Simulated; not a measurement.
# Changed inputs in constrained RPA: Cs2TaF6 (started from the K2PtCl6 type) (Fm-3m)

Wanted: the sensitivity and cost of U and J for Cs2TaF6 (started from the K2PtCl6 type) (Fm-3m).

Method: constrained RPA on PBE, plane waves, PAW.

Report form: the programs' logs are mostly left out.

The structure was built from a prototype and need not be the compound's stable phase.

### 1. Starting point

It takes space group Fm-3m (No. 225, cubic). The conventional cell has a = 9.401 Å, b = 9.401 Å, c = 9.401 Å, α = 90.00°, β = 90.00°, γ = 90.00°. Nearest to Cs lie 12 F at 3.34 Å. Ta has 6 F at 2.00 Å nearest. F has 1 Ta at 2.00 Å and 4 Cs at 3.34 Å nearest. Farther neighbours and most contacts between anions are not listed.

Coordinates:

```cif
data_structure
_symmetry_space_group_name_H-M 'P 1'
_symmetry_Int_Tables_number 1
_cell_length_a 6.6474
_cell_length_b 6.6474
_cell_length_c 6.6474
_cell_angle_alpha 60.000
_cell_angle_beta 60.000
_cell_angle_gamma 60.000
_cell_volume 207.70
loop_
_atom_site_label
_atom_site_type_symbol
_atom_site_fract_x
_atom_site_fract_y
_atom_site_fract_z
_atom_site_occupancy
Cs1 Cs 0.25000 0.25000 0.25000 1
Cs2 Cs 0.75000 0.75000 0.75000 1
Ta3 Ta 0.00000 0.00000 0.00000 1
F4 F 0.21266 0.21266 0.78734 1
F5 F 0.78734 0.78734 0.21266 1
F6 F 0.21266 0.78734 0.21266 1
F7 F 0.78734 0.21266 0.78734 1
F8 F 0.78734 0.21266 0.21266 1
F9 F 0.21266 0.78734 0.78734 1
```

The structure was relaxed with PBE. The structure type comes from a generator and need not be one that this composition takes. The structure was generated from a model, not taken from a measurement. The runs that relaxed it are not among those shown. The program's search for lower electronic states was switched off, so nothing shows that the state found is the lowest. Spin-orbit coupling is left out unless a step names it. The default PAW set here is soft_2. Its files were made with PBE.

### 2. Base: Ta t2g, bands v1 to c2, 2×2×2 mesh, medium accuracy

Constrained RPA screens the interaction with every transition except those inside the target bands, which a later many-body model would treat itself.

The input, input.yaml:

```yaml
crystal:
  lattice:
    - [4.70040353, 4.70040353, 0.0]
    - [4.70040353, 0.0, -4.70040353]
    - [0.0, 4.70040353, -4.70040353]
  atoms:
    - { symbol: Cs, position: [0.25, 0.25, 0.25] }
    - { symbol: Cs, position: [0.75, 0.75, 0.75] }
    - { symbol: Ta, position: [0.0, 0.0, 0.0] }
    - { symbol: F, position: [0.2126611682, 0.2126611682, 0.7873388318] }
    - { symbol: F, position: [0.7873388318, 0.7873388318, 0.2126611682] }
    - { symbol: F, position: [0.2126611682, 0.7873388318, 0.2126611682] }
    - { symbol: F, position: [0.7873388318, 0.2126611682, 0.7873388318] }
    - { symbol: F, position: [0.7873388318, 0.2126611682, 0.2126611682] }
    - { symbol: F, position: [0.2126611682, 0.7873388318, 0.7873388318] }
kpoints:
  mp_grid: { grid: [4, 4, 4] }
hamiltonian:
  xc: pbe
scf:
  occupations: { method: gaussian, width: 0.08 }
  n_extra_bands: 19
  max_iter: 150
  lower_state_search: "off"
output:
  crpa:
    kmesh: [2, 2, 2]
    target_bands: [v1, c2]
    projections: [{ species: Ta, l: d, shell: 5, orbitals: [dxz, dyz, dxy] }]
  local_orbitals:
    kmesh: [4, 4, 4]
    orbitals: [{ species: Ta, l: d, shell: 5, orbitals: [dxz, dyz, dxy] }]
    window: { bands: [v1, c2] }
    seedname: lo
```

Command:

```sh
$ dft run input.yaml --threads 4 --pin off --max-ram 14745MiB --backend cpu --events-out ev --progress --plain --runs-dir out
```

Wall time 22 s (4 threads of Arm Neoverse V2, shared host); peak memory 0.96 GiB; 84 s of CPU time.

Numbers from this step:

- U: 5.730 eV
- U prime (inter-orbital): 5.014 eV
- J: 0.3377 eV
- bare V: 11.81 eV
- bare J: 0.4563 eV
- stated bound on U: 0.01805 eV
- U over bare V: 0.4851
- electrons in the window: 1.000
- head of the constrained inverse dielectric matrix: 0.4937
- least eigenvalue of the projection's overlap: 0.7643
- target functions: 3
- bands in the sums: 78
- r.m.s. miss of the model bands: 3.77e-5 eV
- width of the target bands: 0.1071 eV
- weight of the projected orbitals in the window: 0.7802

On the Ta t2g shell, screening brings the on-site interaction from 11.8 eV down to U = 5.73 eV.

### 3. Changed: 4×4×4 mesh

Edit input.yaml of step 2 so:

```diff
@@ -26,9 +26,4 @@
   crpa:
-    kmesh: [2, 2, 2]
+    kmesh: [4, 4, 4]
     target_bands: [v1, c2]
     projections: [{ species: Ta, l: d, shell: 5, orbitals: [dxz, dyz, dxy] }]
-  local_orbitals:
-    kmesh: [4, 4, 4]
-    orbitals: [{ species: Ta, l: d, shell: 5, orbitals: [dxz, dyz, dxy] }]
-    window: { bands: [v1, c2] }
-    seedname: lo
```

Elapsed: 5.3 min, on 4 threads; peak memory 1.3 GiB.

This step gave:

* U: 5.694 eV
* U prime (inter-orbital): 4.978 eV
* J: 0.3386 eV
* bare V: 11.75 eV
* bare J: 0.4565 eV
* stated bound on U: 0.006125 eV
* U over bare V: 0.4845
* electrons in the window: 1.000
* head of the constrained inverse dielectric matrix: 0.4932
* least eigenvalue of the projection's overlap: 0.7643
* target functions: 3
* bands in the sums: 78
* width of the target bands: 0.1071 eV
* weight of the projected orbitals in the window: 0.7802

On the Ta t2g shell, screening brings the on-site interaction from 11.8 eV down to U = 5.69 eV.

### 4. Changed: smooth pair densities

Edit input.yaml of step 3 so:

```diff
@@ -26,4 +26,5 @@
   crpa:
-    kmesh: [4, 4, 4]
+    kmesh: [2, 2, 2]
     target_bands: [v1, c2]
     projections: [{ species: Ta, l: d, shell: 5, orbitals: [dxz, dyz, dxy] }]
+    pair_densities: pseudo
```

It took 23 s on 4 threads; peak memory 0.79 GiB; 86 s of CPU time.

This step gave:

```yaml
u: 5.760 eV
u_prime_inter_orbital: 5.020 eV
j: 0.3492 eV
bare_v: 11.81 eV
bare_j: 0.4563 eV
stated_bound_on_u: 0.001411 eV
u_over_bare_v: 0.4876
electrons_in_the_window: 1.000
head_of_the_constrained_inverse_dielectric_matrix: 0.4946
least_eigenvalue_of_the_projection_s_overlap: 0.7643
target_functions: 3
bands_in_the_sums: 78
width_of_the_target_bands: 0.1071 eV
weight_of_the_projected_orbitals_in_the_window: 0.7802
```

On the Ta t2g shell, screening brings the on-site interaction from 11.8 eV down to U = 5.76 eV.

### 5. Changed: sums over states on smooth products

Edit input.yaml of step 4 so:

```diff
@@ -29,2 +29,5 @@
     projections: [{ species: Ta, l: d, shell: 5, orbitals: [dxz, dyz, dxy] }]
+    accuracy: sum_over_states
     pair_densities: pseudo
+    n_empty_bands: 74
+    ecut_chi: 136
```

The job ended after 4.9 s (4 threads; peak memory 0.62 GiB).

This variant gives U = 6.01 eV against 5.73 eV. It is a finite sum over empty states with no bound on its error and stays out of the table below.

### 6. Changed: LDA

This step: constrained RPA on LDA, plane waves, PAW.

Edit input.yaml of step 5 so:

```diff
@@ -18,3 +18,3 @@
 hamiltonian:
-  xc: pbe
+  xc: lda
 scf:
@@ -29,5 +29 @@
     projections: [{ species: Ta, l: d, shell: 5, orbitals: [dxz, dyz, dxy] }]
-    accuracy: sum_over_states
-    pair_densities: pseudo
-    n_empty_bands: 74
-    ecut_chi: 136
```

Wall time 24 s (4 threads); peak memory 0.94 GiB.

Numbers from this step:

| Item | Value |
| --- | --- |
| U | 5.568 eV |
| U prime (inter-orbital) | 4.867 eV |
| J | 0.3264 eV |
| bare V | 11.67 eV |
| bare J | 0.4470 eV |
| stated bound on U | 0.01721 eV |
| U over bare V | 0.4772 |
| electrons in the window | 1.000 |
| head of the constrained inverse dielectric matrix | 0.4824 |
| least eigenvalue of the projection's overlap | 0.7576 |
| target functions | 3 |
| bands in the sums | 78 |
| width of the target bands | 0.1147 eV |
| weight of the projected orbitals in the window | 0.7737 |

On the Ta t2g shell, screening brings the on-site interaction from 11.7 eV down to U = 5.57 eV.

### 7. Changed: volume -6 %

This step: constrained RPA on PBE, plane waves, PAW.

The cell differs from the one that the last finished run ended in (a 6.647 → 6.512 Å, b 6.647 → 6.512 Å, c 6.647 → 6.512 Å).

Edit input.yaml of step 6 so:

```diff
@@ -2,5 +2,5 @@
   lattice:
-    - [4.70040353, 4.70040353, 0.0]
-    - [4.70040353, 0.0, -4.70040353]
-    - [0.0, 4.70040353, -4.70040353]
+    - [4.6044500033, 4.6044500033, 0.0]
+    - [4.6044500033, 0.0, -4.6044500033]
+    - [0.0, 4.6044500033, -4.6044500033]
   atoms:
@@ -18,3 +18,3 @@
 hamiltonian:
-  xc: lda
+  xc: pbe
 scf:
@@ -29 +29,6 @@
     projections: [{ species: Ta, l: d, shell: 5, orbitals: [dxz, dyz, dxy] }]
+  local_orbitals:
+    kmesh: [4, 4, 4]
+    orbitals: [{ species: Ta, l: d, shell: 5, orbitals: [dxz, dyz, dxy] }]
+    window: { bands: [v1, c2] }
+    seedname: lo
```

Elapsed: 21 s, on 4 threads; peak memory 0.94 GiB.

This step gave:

- U: 5.603 eV
- U prime (inter-orbital): 4.903 eV
- J: 0.3319 eV
- bare V: 11.72 eV
- bare J: 0.4497 eV
- stated bound on U: 0.02405 eV
- U over bare V: 0.4783
- electrons in the window: 1.000
- head of the constrained inverse dielectric matrix: 0.4799
- least eigenvalue of the projection's overlap: 0.7481
- target functions: 3
- bands in the sums: 78
- r.m.s. miss of the model bands: 7.62e-5 eV
- width of the target bands: 0.1377 eV
- weight of the projected orbitals in the window: 0.7681

On the Ta t2g shell, screening brings the on-site interaction from 11.7 eV down to U = 5.60 eV.

### 8. Side by side

Times are wall times on 4 threads of Arm Neoverse V2, shared host, good to a factor of about two.

```csv
run,bare V (eV),U (eV),J (eV),bound on U (eV),width (eV),time
target window,11.81,5.730,0.338,0.0180,0.11,22 s
4×4×4 mesh,11.75,5.694,0.339,0.0061,0.11,5.3 min
smooth pair densities,11.81,5.760,0.349,0.0014,0.11,23 s
LDA,11.67,5.568,0.326,0.0172,0.11,24 s
volume -6 %,11.72,5.603,0.332,0.0240,0.14,21 s
```

### 9. What came out

| Property | Result |
| --- | --- |
| target window | U 5.73 eV, J 0.34 eV |
| 4×4×4 mesh | U 5.69 eV, J 0.34 eV |
| smooth pair densities | U 5.76 eV, J 0.35 eV |
| LDA | U 5.57 eV, J 0.33 eV |
| volume -6 % | U 5.60 eV, J 0.33 eV |

4×4×4 mesh moves U by −0.04 eV at 14 times the time. Smooth pair densities moves U by +0.03 eV. LDA moves U by −0.16 eV. Volume -6 % moves U by −0.13 eV. The printed bound covers the solver alone, not the mesh. The parent state is non-magnetic and the interaction static (zero frequency); U depends on the window and the orbitals, so it belongs to this model alone. Spin-orbit coupling, which is strong for atoms this heavy, is left out. Coarse meshes can leave U off its limit, most where the target bands are metallic.

[Paths, hosts, dates, memory and timing lines, banners, echoed tables and standing remarks are left out of the program output.]

[Logs are printed without paths, hosts, clocks, repeated set-up lines and the standing remarks that a program may print on its own settings, such as how far it seeks lower states.]

[Runs of the session that timed out or met a known fault of the program may be left out.]

[Hosts, paths, dates, database ids (printed as entryN), source tags and the programs' standing remarks are cut or masked in the printed files.]
